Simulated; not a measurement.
Records of electronic-structure calculations.

```xyz
2
Lattice="1.338 0.773 4.298 -1.338 0.773 4.298 0.000 -1.545 4.298" Properties=species:S:1:pos:R:3 pbc="T T T" subject="AlCr: relaxing a made-up structure" method="DFT, PBE, plane-wave PAW, files of the set soft_1, scalar-relativistic, ferromagnetic start, cell and ions relaxed at zero pressure; PAW set soft_1" program="unnamed code" settings="cutoff 420 eV, 11×11×11 k-mesh, Fermi-Dirac occupations, smearing width 0.05 eV, collinear spin, PAW set soft 1, starting moments 3 0 μB" cost="1 run, 12 s in all on 4 threads of Arm Neoverse V2, shared host (the runs of this entry)" notes="The program’s warnings: seeded moment not kept." space_group_relaxed="R-3m" conventional_cell="a = 2.676, b = 2.676, c = 12.894 Å; α = 90.0°, β = 90.0°, γ = 120.0°" volume_per_atom="13.33 Å³ (guess 14.85)" total_moment="0.00 μB in the cell of 2 atoms"
Cr    0.000    0.000    0.000
Al    0.000    0.000    6.447
```

[Logs are printed without paths, hosts, clocks, repeated set-up lines and the standing remarks that a program may print on its own settings, such as how far it seeks lower states.]

[Hosts, paths, dates, database ids (printed as entryN), source tags and the programs' standing remarks are cut or masked in the printed files.]
